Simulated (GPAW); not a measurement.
# Work function of 1T-BiSCl monolayer at several levels

Wanted: work functions and dipole of 1T-BiSCl monolayer, with the cost of each level. Where a layer proves gapped, the work function hangs on where the smearing puts the Fermi level, and the band edges take its place.

Calculated with GPAW 26.7.0; GPAW, PAW setups; layer in a repeated cell with vacuum, relaxation of atoms and in-plane cell, in the first sound run; inputs show where later runs differ.

This is a report of a sequence of runs, with most program output left out.

## 1. Starting point

The cell holds 3 atoms: 1 Cl, 1 Bi and 1 S. Its edges and angles: a = 4.080 Å, b = 4.080 Å, c = 18.809 Å, α = 90.0°, β = 90.0°, γ = 120.0°. Vacuum lies along c.

## 2. Relaxation

The atoms are relaxed first, since the surface dipole, and with it the work function, follows the positions of the outer layers.

run.py

```python
import json
import numpy as np
from ase import Atoms
from ase.filters import FrechetCellFilter
from ase.optimize import BFGS
from gpaw import GPAW, PW

slab = Atoms(
    ['Cl', 'Bi', 'S'],
    positions=[
        [2.03988, 1.17772, 8.00000],
        [0.00000, 0.00000, 9.44258],
        [-0.00000, 2.35544, 10.80923]],
    cell=[[4.07975, 0.0, 0.0], [-2.03988, 3.53317, 0.0], [0.0, 0.0, 18.8092]],
    pbc=[True, True, True])

slab.calc = GPAW(mode=PW(600), xc='PBE', kpts={'size': (9, 9, 1), 'gamma': True},
                 occupations={'name': 'fermi-dirac', 'width': 0.05}, nbands='160%',
                 convergence={'density': 1e-05}, maxiter=200,
                 symmetry={'tolerance': 1e-3}, txt='slab.txt')
result = {}
# The in-plane cell is free; stress needs a cell that repeats along all three vectors
path = []
opt = BFGS(FrechetCellFilter(slab, mask=[1, 1, 0, 0, 0, 1]), maxstep=0.2)
opt.attach(lambda: path.append((slab.get_potential_energy(), slab.positions.tolist(), slab.get_forces().tolist())))
result['relaxed'] = bool(opt.run(fmax=0.02, steps=45))
result['path'] = path
result['cell'] = slab.cell.tolist()
print('in-plane lattice', slab.cell.cellpar().round(4)[[0, 1, 5]])
energy = slab.get_potential_energy()
fermi = slab.calc.get_fermi_level()
v = slab.calc.get_electrostatic_potential().mean((0, 1)) - fermi
n = slab.calc.get_pseudo_density().mean((0, 1))
L = slab.cell[2, 2]
z = np.arange(len(v)) * L / len(v)
low, high = slab.positions[:, 2].min(), slab.positions[:, 2].max()
below, above = np.interp([low - 5.8, high + 5.8], z, v)
slopes = [np.interp(x, z, np.gradient(v, z)) for x in (low - 5.8, high + 5.8)]
eps = np.array([[slab.calc.get_eigenvalues(k, s) for k in range(len(slab.calc.get_ibz_k_points()))]
                for s in range(slab.calc.get_number_of_spins())]) - fermi
top, bottom = eps[eps < 0].max(), eps[eps > 0].min()
dipole = slab.get_dipole_moment()[2]
print(f'energy {energy:.4f} eV, Fermi level {fermi:.4f} eV, dipole {dipole:.5f} e A')
print(f'potential 5.8 A off the faces, from the Fermi level: lower {below:.4f} eV, upper {above:.4f} eV')
print(f'slope of the potential there: lower {slopes[0]:.5f}, upper {slopes[1]:.5f} eV/A')
print(f'nearest levels on the mesh: {top:.4f} and {bottom:.4f} eV')
print('magnetic moment', round(slab.get_magnetic_moment(), 3))
result.update(energy=energy, fermi=fermi, dipole=dipole, below=below, above=above, slopes=slopes, edges=[top, bottom],
              z=z.tolist(), v=v.tolist(), n=n.tolist(), positions=slab.positions.tolist(),
              forces=slab.get_forces(apply_constraint=False).tolist(), moments=slab.get_magnetic_moments().tolist())
json.dump(result, open('result.json', 'w'))
```

Command:

```
$ OMP_NUM_THREADS=1 OPENBLAS_NUM_THREADS=1 python run.py
```

It took 9.3 min on 1 thread of Arm Neoverse V1, shared host; peak memory 0.4 GiB.

This step gave:

```yaml
dipole_along_the_normal: 0.03001 e·Å
levels_nearest_the_fermi_level_on_the_mesh: -0.9465, 0.8307 eV from the Fermi level
```

The electrostatic potential energy of an electron (without an applied field's), less the Fermi level, planar mean by z:

| z (Å) | electrostatic potential energy of an electron (without an applied field's), less the Fermi level, planar mean (eV) |
| --- | --- |
| 0.0 | 5.91 |
| 0.5 | 5.92 |
| 1.0 | 5.93 |
| 1.5 | 5.94 |
| 2.0 | 5.95 |
| 2.5 | 5.96 |
| 3.0 | 5.97 |
| 3.5 | 5.98 |
| 4.0 | 5.99 |
| 4.5 | 6.00 |
| 5.0 | 6.01 |
| 5.5 | 6.00 |
| 6.0 | 5.95 |
| 6.5 | 5.59 |
| 7.0 | 3.61 |
| 7.5 | -4.83 |
| 8.0 | -6.74 |
| 8.5 | -1.05 |
| 9.0 | -6.82 |
| 9.5 | -15.6 |
| 10.0 | -8.96 |
| 10.5 | -5.75 |
| 11.0 | -10.2 |
| 11.5 | 0.00241 |
| 12.0 | 4.48 |
| 12.5 | 5.51 |
| 13.0 | 5.73 |
| 13.5 | 5.79 |
| 14.0 | 5.81 |
| 14.5 | 5.82 |
| 15.0 | 5.83 |
| 15.5 | 5.84 |
| 16.0 | 5.85 |
| 16.5 | 5.86 |
| 17.0 | 5.87 |
| 17.5 | 5.88 |
| 18.0 | 5.89 |
| 18.5 | 5.90 |

Table of pseudo valence density, planar mean by z:

| z (Å) | pseudo valence density, planar mean (e/Å³) |
| --- | --- |
| 4.5 | 3.6e-5 |
| 5.0 | 1.9e-4 |
| 5.5 | 1.0e-3 |
| 6.0 | 0.00538 |
| 6.5 | 0.0296 |
| 7.0 | 0.144 |
| 7.5 | 0.329 |
| 8.0 | 0.352 |
| 8.5 | 0.265 |
| 9.0 | 0.383 |
| 9.5 | 0.992 |
| 10.0 | 0.505 |
| 10.5 | 0.350 |
| 11.0 | 0.261 |
| 11.5 | 0.217 |
| 12.0 | 0.0677 |
| 12.5 | 0.0149 |
| 13.0 | 0.00315 |
| 13.5 | 6.7e-4 |
| 14.0 | 1.4e-4 |
| 14.5 | 3.1e-5 |

The relaxation lowered the energy of the cell by 0.247 eV (energies extrapolated to zero smearing; the optimiser's log prints free energies). The largest force left on a free atom is 0.015 eV/Å.

## 3. The slab's potential

The work function is the vacuum plateau of the electrostatic potential less the Fermi level; a dipole layer lets the two faces have plateaus of their own.

This step: GPAW, PAW setups; slab in vacuum (GPAW 26.7.0).

The cell differs from the one that the last finished run ended in (c 18.809 → 19.186 Å).

Changes to run.py since step 2:

```diff
@@ -3,4 +3,2 @@
 from ase import Atoms
-from ase.filters import FrechetCellFilter
-from ase.optimize import BFGS
 from gpaw import GPAW, PW
@@ -10,21 +8,14 @@
     positions=[
-        [2.03988, 1.17772, 8.00000],
-        [0.00000, 0.00000, 9.44258],
-        [-0.00000, 2.35544, 10.80923]],
-    cell=[[4.07975, 0.0, 0.0], [-2.03988, 3.53317, 0.0], [0.0, 0.0, 18.8092]],
-    pbc=[True, True, True])
+        [2.03160, 1.17294, 8.00000],
+        [0.00000, -0.00000, 9.76086],
+        [-0.00000, 2.34588, 11.18582]],
+    cell=[[4.06319, -0.0, 0.0], [-2.0316, 3.51882, 0.0], [0.0, 0.0, 19.1858]],
+    pbc=[True, True, False])
 
-slab.calc = GPAW(mode=PW(600), xc='PBE', kpts={'size': (9, 9, 1), 'gamma': True},
+slab.calc = GPAW(mode=PW(400), xc='PBE', kpts={'size': (9, 9, 1), 'gamma': True},
                  occupations={'name': 'fermi-dirac', 'width': 0.05}, nbands='160%',
                  convergence={'density': 1e-05}, maxiter=200,
+                 poissonsolver={'dipolelayer': 'xy'},
                  symmetry={'tolerance': 1e-3}, txt='slab.txt')
 result = {}
-# The in-plane cell is free; stress needs a cell that repeats along all three vectors
-path = []
-opt = BFGS(FrechetCellFilter(slab, mask=[1, 1, 0, 0, 0, 1]), maxstep=0.2)
-opt.attach(lambda: path.append((slab.get_potential_energy(), slab.positions.tolist(), slab.get_forces().tolist())))
-result['relaxed'] = bool(opt.run(fmax=0.02, steps=45))
-result['path'] = path
-result['cell'] = slab.cell.tolist()
-print('in-plane lattice', slab.cell.cellpar().round(4)[[0, 1, 5]])
 energy = slab.get_potential_energy()
```

It took 24 s on 1 thread; peak memory 0.21 GiB.

Numbers from this step:

| Property | Result |
| --- | --- |
| dipole along the normal | 0.02259 e·Å |
| levels nearest the Fermi level on the mesh | -0.9456, 0.8362 eV from the Fermi level |
| upper work function | 5.771 eV |
| lower work function | 6.057 eV |
| upper ionisation energy | 6.717 eV |

Table of electrostatic potential energy of an electron (without an applied field's), less the Fermi level, planar mean by z:

| z (Å) | electrostatic potential energy of an electron (without an applied field's), less the Fermi level, planar mean (eV) |
| --- | --- |
| 0.0 | 5.91 |
| 0.5 | 6.06 |
| 1.0 | 6.06 |
| 1.5 | 6.06 |
| 2.0 | 6.06 |
| 2.5 | 6.06 |
| 3.0 | 6.06 |
| 3.5 | 6.06 |
| 4.0 | 6.06 |
| 4.5 | 6.06 |
| 5.0 | 6.06 |
| 5.5 | 6.05 |
| 6.0 | 6.02 |
| 6.5 | 5.85 |
| 7.0 | 4.94 |
| 7.5 | 0.253 |
| 8.0 | -9.34 |
| 8.5 | -2.23 |
| 9.0 | -2.89 |
| 9.5 | -12.7 |
| 10.0 | -13.4 |
| 10.5 | -5.54 |
| 11.0 | -9.25 |
| 11.5 | -4.76 |
| 12.0 | 3.12 |
| 12.5 | 5.21 |
| 13.0 | 5.65 |
| 13.5 | 5.75 |
| 14.0 | 5.77 |
| 14.5 | 5.77 |
| 15.0 | 5.77 |
| 15.5 | 5.77 |
| 16.0 | 5.77 |
| 16.5 | 5.77 |
| 17.0 | 5.77 |
| 17.5 | 5.77 |
| 18.0 | 5.77 |
| 18.5 | 5.77 |
| 19.0 | 5.84 |

Pseudo valence density, planar mean against z:

| z (Å) | pseudo valence density, planar mean (e/Å³) |
| --- | --- |
| 0.00 | 0 |
| 0.64 | 0 |
| 1.28 | 0 |
| 1.92 | 0 |
| 2.56 | 0 |
| 3.20 | 1.4e-6 |
| 3.84 | 0 |
| 4.48 | 1.7e-5 |
| 5.33 | 2.5e-4 |
| 5.97 | 0.00211 |
| 6.61 | 0.0186 |
| 7.25 | 0.149 |
| 7.89 | 0.320 |
| 8.53 | 0.314 |
| 9.17 | 0.323 |
| 9.81 | 1.03 |
| 10.45 | 0.373 |
| 11.09 | 0.284 |
| 11.72 | 0.220 |
| 12.36 | 0.0453 |
| 13.00 | 0.00621 |
| 13.64 | 8.6e-4 |
| 14.50 | 6.4e-5 |
| 15.14 | 8.8e-6 |
| 15.78 | 1.6e-6 |
| 16.41 | 0 |
| 17.05 | 0 |
| 17.69 | 0 |
| 18.33 | 0 |
| 18.97 | 0 |

The layer is gapped, so the Fermi level lies somewhere inside the gap, set by smearing and numerics, and these work functions are no property of the material; the band edges below the vacuum level are. The potential is flat to 2.7e-5 eV/Å where it is read, so the vacuum is wide enough.

## 4. Self-consistent run: xc = "RPBE"

The same geometry under RPBE, to see how far the functional moves the levels against the vacuum.

Changes to run.py since step 3:

```diff
@@ -14,3 +14,3 @@
 
-slab.calc = GPAW(mode=PW(400), xc='PBE', kpts={'size': (9, 9, 1), 'gamma': True},
+slab.calc = GPAW(mode=PW(400), xc='RPBE', kpts={'size': (9, 9, 1), 'gamma': True},
                  occupations={'name': 'fermi-dirac', 'width': 0.05}, nbands='160%',
```

The job ended after 26 s (1 thread; peak memory 0.21 GiB).

Numbers from this step:

* dipole along the normal: 0.02202 e·Å
* levels nearest the Fermi level on the mesh: -0.9976, 0.8839 eV from the Fermi level
* upper work function: 5.651 eV
* lower work function: 5.929 eV
* upper ionisation energy: 6.648 eV

The electrostatic potential energy of an electron (without an applied field's), less the Fermi level, planar mean by z:

z (Å), electrostatic potential energy of an electron (without an applied field's), less the Fermi level, planar mean (eV) and a bar from the least value:
```
        0        5.8 ##############################
        1        5.9 ##############################
        2        5.9 ##############################
        3        5.9 ##############################
        4        5.9 ##############################
        5        5.9 ##############################
        6        5.9 ##############################
        7        4.8 ############################
        8       -9.5 ######
        9       -3.1 ################
       10      -13.5 
       11       -9.4 ######
       12        3.0 #########################
       13        5.5 #############################
       14        5.6 ##############################
       15        5.7 ##############################
       16        5.7 ##############################
       17        5.7 ##############################
       18        5.7 ##############################
       19        5.7 ##############################
```

Table of pseudo valence density, planar mean by z:

| z (Å) | pseudo valence density, planar mean (e/Å³) |
| --- | --- |
| 0.00 | 0 |
| 0.43 | 0 |
| 1.07 | 0 |
| 1.49 | 0 |
| 2.13 | 0 |
| 2.56 | 0 |
| 2.98 | 0 |
| 3.62 | 2.4e-6 |
| 4.05 | 5.5e-6 |
| 4.69 | 3.0e-5 |
| 5.12 | 1.3e-4 |
| 5.54 | 5.3e-4 |
| 6.18 | 0.00438 |
| 6.61 | 0.0185 |
| 7.25 | 0.150 |
| 7.67 | 0.324 |
| 8.10 | 0.329 |
| 8.74 | 0.261 |
| 9.17 | 0.322 |
| 9.81 | 1.03 |
| 10.23 | 0.487 |
| 10.87 | 0.340 |
| 11.30 | 0.260 |
| 11.72 | 0.220 |
| 12.36 | 0.0452 |
| 12.79 | 0.0120 |
| 13.43 | 0.00169 |
| 13.86 | 4.7e-4 |
| 14.28 | 1.3e-4 |
| 14.92 | 1.9e-5 |
| 15.35 | 5.6e-6 |
| 15.99 | 0 |
| 16.41 | 0 |
| 16.84 | 0 |
| 17.48 | 0 |
| 17.91 | 0 |
| 18.55 | 0 |
| 18.97 | 0 |

Force by atom:

| atom | x (eV/Å) | y (eV/Å) | z (eV/Å) | size |
| --- | --- | --- | --- | --- |
| Cl1 | 0.000 | 0.000 | -0.177 | 0.177 |
| Bi2 | 0.000 | 0.000 | 0.028 | 0.028 |
| S3 | 0.000 | 0.000 | 0.149 | 0.149 |

The highest filled level lies 0.998 eV under the Fermi level, so the ionisation energy from the upper face is 5.651 + 0.998 = 6.648 eV, against 6.717 eV in the base run.

## 5. OptPBE vdW: xc = "optPBE-vdW"

The same geometry under optPBE-vdW, to see how far the functional moves the levels against the vacuum (the van der Waals functionals take revPBE setups).

Changes to run.py since step 4:

```diff
@@ -14,3 +14,3 @@
 
-slab.calc = GPAW(mode=PW(400), xc='RPBE', kpts={'size': (9, 9, 1), 'gamma': True},
+slab.calc = GPAW(mode=PW(400), xc='optPBE-vdW', kpts={'size': (9, 9, 1), 'gamma': True},
                  occupations={'name': 'fermi-dirac', 'width': 0.05}, nbands='160%',
```

Run time: 38 s. Hardware: 1 thread; peak memory 0.4 GiB.

This step gave:

```
dipole along the normal                    : 0.02186 e·Å
levels nearest the Fermi level on the mesh : -0.9651, 0.8576 eV from the Fermi level
upper work function                        : 5.963 eV
lower work function                        : 6.239 eV
upper ionisation energy                    : 6.928 eV
```

The electrostatic potential energy of an electron (without an applied field's), less the Fermi level, planar mean by z:

z (Å), electrostatic potential energy of an electron (without an applied field's), less the Fermi level, planar mean (eV) and a bar from the least value:
```
      0.0        6.1 ##############################
      0.5        6.2 ##############################
      1.0        6.2 ##############################
      1.5        6.2 ##############################
      2.0        6.2 ##############################
      2.5        6.2 ##############################
      3.0        6.2 ##############################
      3.5        6.2 ##############################
      4.0        6.2 ##############################
      4.5        6.2 ##############################
      5.0        6.2 ##############################
      5.5        6.2 ##############################
      6.0        6.2 ##############################
      6.5        6.0 ##############################
      7.0        5.1 ############################
      7.5        0.3 #####################
      8.0       -9.3 ######
      8.5       -2.2 #################
      9.0       -2.9 ################
      9.5      -12.7 #
     10.0      -13.4 
     10.5       -5.6 ############
     11.0       -9.2 ######
     11.5       -4.7 #############
     12.0        3.2 #########################
     12.5        5.3 #############################
     13.0        5.8 #############################
     13.5        5.9 ##############################
     14.0        6.0 ##############################
     14.5        6.0 ##############################
     15.0        6.0 ##############################
     15.5        6.0 ##############################
     16.0        6.0 ##############################
     16.5        6.0 ##############################
     17.0        6.0 ##############################
     17.5        6.0 ##############################
     18.0        6.0 ##############################
     18.5        6.0 ##############################
     19.0        6.0 ##############################
```

The highest filled level lies 0.965 eV under the Fermi level, so the ionisation energy from the upper face is 5.963 + 0.965 = 6.928 eV, against 6.717 eV in the base run.

## 6. Self-consistent run: xc = "vdW-DF2"

The same geometry under vdW-DF2, to see how far the functional moves the levels against the vacuum (the van der Waals functionals take revPBE setups).

Changes to run.py since step 5:

```diff
@@ -14,3 +14,3 @@
 
-slab.calc = GPAW(mode=PW(400), xc='optPBE-vdW', kpts={'size': (9, 9, 1), 'gamma': True},
+slab.calc = GPAW(mode=PW(400), xc='vdW-DF2', kpts={'size': (9, 9, 1), 'gamma': True},
                  occupations={'name': 'fermi-dirac', 'width': 0.05}, nbands='160%',
```

The job ended after 36 s (1 thread; peak memory 0.4 GiB).

This step gave:

```yaml
dipole_along_the_normal: 0.02248 e·Å
levels_nearest_the_fermi_level_on_the_mesh: -0.9488, 0.8430 eV from the Fermi level
upper_work_function: 6.143 eV
lower_work_function: 6.427 eV
upper_ionisation_energy: 7.091 eV
```

The highest filled level lies 0.949 eV under the Fermi level, so the ionisation energy from the upper face is 6.143 + 0.949 = 7.091 eV, against 6.717 eV in the base run.

## 7. Self-consistent run: xc = "revPBE"

The same geometry under revPBE, to see how far the functional moves the levels against the vacuum.

Changes to run.py since step 6:

```diff
@@ -14,3 +14,3 @@
 
-slab.calc = GPAW(mode=PW(400), xc='vdW-DF2', kpts={'size': (9, 9, 1), 'gamma': True},
+slab.calc = GPAW(mode=PW(400), xc='revPBE', kpts={'size': (9, 9, 1), 'gamma': True},
                  occupations={'name': 'fermi-dirac', 'width': 0.05}, nbands='160%',
```

Wall time 25 s (1 thread); peak memory 0.21 GiB.

Numbers from this step:

* dipole along the normal: 0.02201 e·Å
* levels nearest the Fermi level on the mesh: -0.9843, 0.8755 eV from the Fermi level
* upper work function: 5.656 eV
* lower work function: 5.934 eV
* upper ionisation energy: 6.640 eV

The highest filled level lies 0.984 eV under the Fermi level, so the ionisation energy from the upper face is 5.656 + 0.984 = 6.640 eV, against 6.717 eV in the base run.

## 8. Self-consistent run: xc = "LDA"

The same geometry under LDA, to see how far the functional moves the levels against the vacuum.

Changes to run.py since step 7:

```diff
@@ -14,3 +14,3 @@
 
-slab.calc = GPAW(mode=PW(400), xc='revPBE', kpts={'size': (9, 9, 1), 'gamma': True},
+slab.calc = GPAW(mode=PW(400), xc='LDA', kpts={'size': (9, 9, 1), 'gamma': True},
                  occupations={'name': 'fermi-dirac', 'width': 0.05}, nbands='160%',
```

The job ended after 24 s (1 thread; peak memory 0.21 GiB).

This step gave:

* dipole along the normal: 0.02503 e·Å
* levels nearest the Fermi level on the mesh: -0.8608, 0.7503 eV from the Fermi level
* upper work function: 6.047 eV
* lower work function: 6.363 eV
* upper ionisation energy: 6.907 eV

The highest filled level lies 0.861 eV under the Fermi level, so the ionisation energy from the upper face is 6.047 + 0.861 = 6.907 eV, against 6.717 eV in the base run.

## 9. Real-space grid: mode = "fd"

A real-space grid is a second complete basis, so it checks the plane-wave result.

Changes to run.py since step 8:

```diff
@@ -3,3 +3,3 @@
 from ase import Atoms
-from gpaw import GPAW, PW
+from gpaw import GPAW
 
@@ -14,3 +14,3 @@
 
-slab.calc = GPAW(mode=PW(400), xc='LDA', kpts={'size': (9, 9, 1), 'gamma': True},
+slab.calc = GPAW(mode='fd', h=0.18, xc='PBE', kpts={'size': (9, 9, 1), 'gamma': True},
                  occupations={'name': 'fermi-dirac', 'width': 0.05}, nbands='160%',
```

Elapsed: 95 s, on 1 thread; peak memory 0.5 GiB.

This step gave:

```
dipole along the normal                    : 0.02269 e·Å
levels nearest the Fermi level on the mesh : -0.9436, 0.8349 eV from the Fermi level
upper work function                        : 5.770 eV
lower work function                        : 6.057 eV
upper ionisation energy                    : 6.714 eV
```

The highest filled level lies 0.944 eV under the Fermi level, so the ionisation energy from the upper face is 5.770 + 0.944 = 6.714 eV, against 6.717 eV in the base run.

(Part 1 of 2 ends here.)

[Logs are printed without paths, hosts, clocks, repeated set-up lines and the standing remarks that a program may print on its own settings, such as how far it seeks lower states.]

[Hosts, paths, dates, database ids (printed as entryN), source tags and the programs' standing remarks are cut or masked in the printed files.]
